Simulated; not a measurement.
# TeWS (2H monolayer (Janus)): the gap up the ladder of methods, part 2 of 2

Wanted: a ladder of band gaps for TeWS (2H monolayer (Janus)), from density functionals to G0W0.

Density functionals, hybrids and G0W0, plane waves, PAW. Known limits of the many-body steps: finite bands, screening cutoff and k mesh; no spin-orbit coupling in G0W0; screening cutoff under 40 eV in some runs; crude mesh.

So far. Step 5 (PBE0 on the 6×6×1 mesh): Over mesh and listed points the gap is 2.533 eV, from k = Γ to k = (0.200, 0.200, 0.000). The least direct gap found is 2.833 eV, at k = (0.333, 0.333, 0.000). On the 6×6×1 mesh alone the same run gives 2.569 eV, so that mesh misses an edge of PBE0: 2.569 − 2.533 = +0.036 eV. PBE0 against HSE06: 2.533 − 1.851 = +0.682 eV, with the same mesh, files and cutoff, and both edges at the same k points. The program's warnings for this run: xc potential rough in thin density.

In doubt: masses and optical values from hybrid runs of this build are listed as unsure (step 7), which bears on the screening that GW takes from such a start.

## 7. G0W0@HSE06, 6×6×1 mesh, 257 empty bands, screening to 54 eV, PAW set soft_1 files

This step: G0W0 on HSE06, plane waves, PAW; PAW set soft_1.

Contents of input.yaml:

```yaml
crystal:
  lattice:
    - [3.3167093228, 0.0, 0.0]
    - [-1.6583546614, 2.8723545305, 0.0]
    - [0.0, 0.0, 30.0]
  atoms:
    - { symbol: W, position: [0.3333333333, 0.6666666667, 0.5071411286] }
    - { symbol: S, position: [0.6666666667, 0.3333333333, 0.5563709437] }
    - { symbol: Te, position: [0.6666666667, 0.3333333333, 0.4436290563] }
  periodic: [true, true, false]
kpoints:
  mp_grid: { grid: [6, 6, 1] }
hamiltonian:
  xc: hse06
  pseudopotentials: { kind: paw, paw: { folder: soft_1 } }
scf:
  occupations: { method: fixed }
gw:
  n_empty_bands: 257
  ecut_chi: 54.0
  qp_bands: [v2, c2]
  qp_kpoints: band_edges
  screening: { model: contour_deformation }
```

Launch:

```sh
> dft run input.yaml --threads 4 --pin off --max-ram 17510MiB --backend cpu --events-out ev --progress --plain --runs-dir out
```

Numbers of over 12 decimals in the logs are rounded to 6 here.

The program printed:

```text
[...]
Crystal: 3 atoms, lattice volume = 285.803 Å³
Basis set: ecut = 420 eV, 5657 PW (Γ)
Bands: 22, of which v1, the nominal top of the filled ones, is band 18 counted from 1 (17 counted from 0)
Symmetry: 6 space group operations
[...]
k-points: 7 of 36 (time reversal used)
[...]
1    19     -2.7287   -12.2200    -3.2227   -15.9552  0.7701    -2.2101    -2.2162  root
     1    20     -1.9861   -13.6859    -3.4689   -17.7052  0.7496    -1.4278    -1.4357  root
[...]
6    17     -7.9684   -18.7519     2.2051   -16.7507  0.7417    -7.7654    -7.7645  root
     6    18     -5.6769   -17.7393     0.5449   -17.3462  0.7607    -5.5254    -5.5250  root
     6    19     -3.5045   -15.0772    -3.3023   -18.9770  0.7556    -2.8997    -2.9071  root
     6    20     -2.3159   -12.7007    -3.5195   -16.7169  0.7617    -1.8131    -1.8193  root
[key lines of the parts left out:]
Free energy (F): -18274.992378 eV
Fermi energy:    -5.414283 eV
```

Run time: 3.4 min. Hardware: 4 threads of Arm Neoverse V2, shared host; peak memory 4 GiB.

Numbers from this step:

- bands summed: 275
- plane waves in the screening matrix: 209
- G0W0 gap over the corrected points: 2.293 eV
- k of the valence top: 0, 0, 0
- k of the conduction bottom: 0.1667, 0.1667, 0
- starting gap on the mesh: 1.888 eV
- Z at the valence top: 0.7590
- Z at the conduction bottom: 0.7696
- least direct G0W0 gap over the corrected points: 2.618 eV

Over all 7 irreducible mesh points the G0W0 gap is 2.293 eV, from k = Γ to k = (0.167, 0.167, 0.000). The HSE06 gap of this run on the mesh is 1.888 eV. The two states that bound the G0W0 gap lie that far apart at the start, so the correction of the gap is 2.293 − 1.888 = +0.405 eV. G0W0@HSE06 against G0W0@PBEsol with 275 bands (a further run, in the table below): 2.293 − 2.069 = +0.224 eV, with the same mesh, files and cutoffs, and both edges at the same k points.

## 8. Gap and time by level

Each gap is the least one over the points named; times are wall times on shared hosts, not benchmarks. A G0W0 time includes the run's own self-consistent start. Runs with listed points see these and the mesh alone, so an edge that moves elsewhere is missed. Rows marked * are further runs, not shown as steps, whose inputs differ from the G0W0 step on the same start in the columns given; solver thresholds can differ too.

```
       level   mesh       files, cutoff  bands summed, screening                          points  gap (eV)            valence top      conduction bottom  least direct gap (eV)     time
      PBEsol  6×6×1  soft_1 PAW, 420 eV                        -                   mesh and path     1.341                      Γ  (0.200, 0.200, 0.000)                  1.682    3.6 s
  PBEsol+SOC  9×9×1  soft_1 PAW, 420 eV                        -                   mesh and path     1.208  (0.050, 0.000, 0.000)  (0.200, 0.200, 0.000)                  1.432     25 s
       HSE06  6×6×1  soft_1 PAW, 420 eV                        -          mesh and listed points     1.851                      Γ  (0.200, 0.200, 0.000)                  2.172     52 s
        PBE0  6×6×1  soft_1 PAW, 420 eV                        -          mesh and listed points     2.533                      Γ  (0.200, 0.200, 0.000)                  2.833     52 s
G0W0@PBEsol*  6×6×1  soft_1 PAW, 420 eV               109, 27 eV   all 7 irreducible mesh points     2.070                      Γ  (0.167, 0.167, 0.000)                  2.380     19 s
G0W0@PBEsol*  6×6×1  soft_1 PAW, 420 eV               275, 54 eV   all 7 irreducible mesh points     2.069                      Γ  (0.167, 0.167, 0.000)                  2.380     70 s
 G0W0@PBEsol  6×6×1  soft_1 PAW, 420 eV               572, 90 eV   all 7 irreducible mesh points     2.074                      Γ  (0.167, 0.167, 0.000)                  2.369  5.7 min
G0W0@PBEsol*  6×6×1  soft_1 PAW, 420 eV             1035, 135 eV   all 7 irreducible mesh points     2.086                      Γ  (0.167, 0.167, 0.000)                  2.363   25 min
G0W0@PBEsol*  9×9×1  soft_1 PAW, 420 eV               275, 54 eV  all 12 irreducible mesh points     2.143                      Γ  (0.111, 0.222, 0.000)                  2.391  3.5 min
G0W0@PBEsol*  3×3×1  soft_1 PAW, 420 eV               275, 54 eV   all 3 irreducible mesh points     2.070                      Γ  (0.333, 0.333, 0.000)                  2.242     18 s
  G0W0@HSE06  6×6×1  soft_1 PAW, 420 eV               275, 54 eV   all 7 irreducible mesh points     2.293                      Γ  (0.167, 0.167, 0.000)                  2.618  3.4 min
```

## 9. Summary of results

| Property | Result |
| --- | --- |
| PBEsol, over mesh and path | 1.341 eV |
| PBEsol+SOC, over mesh and path | 1.208 eV |
| HSE06, over mesh and listed points | 1.851 eV |
| PBE0, over mesh and listed points | 2.533 eV |
| G0W0@PBEsol (572 bands, 6×6×1), over all 7 irreducible mesh points | 2.074 eV |
| G0W0@HSE06, over all 7 irreducible mesh points | 2.293 eV |
| known limits | finite bands, screening cutoff and k mesh; no spin-orbit coupling in G0W0; screening cutoff under 40 eV in some runs; crude mesh |

What this shows: The rows run from 1.208 eV (PBEsol+SOC) to 2.533 eV (PBE0). They differ in mesh, bands and screening cutoff of G0W0 and the points over which the gap was sought as well as in level, so only pairs that share these are like for like. HSE06 against PBEsol: 1.851 − 1.341 = +0.510 eV, with the same mesh, files and cutoff, and both edges at the same k points. PBE0 against HSE06: 2.533 − 1.851 = +0.682 eV, with the same mesh, files and cutoff, and both edges at the same k points. G0W0@HSE06 against G0W0@PBEsol with 275 bands: 2.293 − 2.069 = +0.224 eV, with the same mesh, files and cutoffs, and both edges at the same k points. G0W0@PBEsol (572 bands, 6×6×1) moves the gap of its own start on the mesh by 2.074 − 1.368 = +0.706 eV, between the same two levels. Over mesh and path, PBEsol puts the conduction bottom at k = (0.200, 0.200, 0.000), where no G0W0 correction was computed. The G0W0 gap over the whole zone is therefore not known from this run; at its settings it can only be equal to or under the 2.074 eV found, and no correction is carried over from another point. For the start itself the gap is 1.341 eV over mesh and path and 1.368 eV on the mesh of the G0W0 run. G0W0@HSE06 moves the gap of its own start on the mesh by 2.293 − 1.888 = +0.405 eV, between the same two levels. Over mesh and listed points, HSE06 puts the conduction bottom at k = (0.200, 0.200, 0.000), where no G0W0 correction was computed. The G0W0 gap over the whole zone is therefore not known from this run; at its settings it can only be equal to or under the 2.293 eV found, and no correction is carried over from another point. For the start itself the gap is 1.851 eV over mesh and listed points and 1.888 eV on the mesh of the G0W0 run. What spin-orbit coupling does to the G0W0 levels was not computed, so no sum with the G0W0 gap is formed. For G0W0@PBEsol: from 109 bands and 27 eV to 1035 bands and 135 eV the gap moves by 2.086 − 2.070 = +0.016 eV (rung by rung 2.070, 2.069, 2.074, 2.086 eV); bands and screening cutoff rise together, so their parts are not told apart. A line in one over the bands through the two highest rungs gives 2.086 + (2.086 − 2.074) × 572 / (1035 − 572) = 2.101 eV, and through the pair below 2.074 + (2.074 − 2.069) × 275 / (572 − 275) = 2.079 eV. The two agree within 0.03 eV and the same two states bound the gap in each rung, so 2.101 eV is taken as an estimate of the limit on this mesh. The other G0W0 rows are shown at one basis each (275 bands), so their distance from the limit is not known here. With the 9×9×1 mesh in place of the 6×6×1 mesh and all else as in the G0W0@PBEsol row with 275 bands, the gap differs by 2.143 − 2.069 = +0.074 eV, and that of the start by 1.387 − 1.368 = +0.019 eV; an edge lies at another k point, so this need not be the shift of one pair of states. With the 3×3×1 mesh in place of the 6×6×1 mesh and all else as in the G0W0@PBEsol row with 275 bands, the gap differs by 2.070 − 2.069 = +0.001 eV, and that of the start by 1.431 − 1.368 = +0.063 eV; an edge lies at another k point, so this need not be the shift of one pair of states. The G0W0 runs are scalar-relativistic. G0W0 is shown with one set of atomic data (soft_1 PAW), so the error from the files is not known here. A screening cutoff under 40 eV is crude: G0W0@PBEsol with 109 bands at 27 eV. The 3×3×1 mesh is crude for this cell: the images of its supercell lie only 10 Å apart.

[Paths, hosts, dates, memory and timing lines, banners, echoed tables and standing remarks are left out of the program output.]

[Logs are printed without paths, hosts, clocks, repeated set-up lines and the standing remarks that a program may print on its own settings, such as how far it seeks lower states.]

[Runs of the session that timed out or met a known fault of the program may be left out.]

[Cells called generated may have been cut or substituted from an entry of the Crystallography Open Database or the Materials Project.]

[Hosts, paths, dates, database ids (printed as entryN), source tags and the programs' standing remarks are cut or masked in the printed files.]
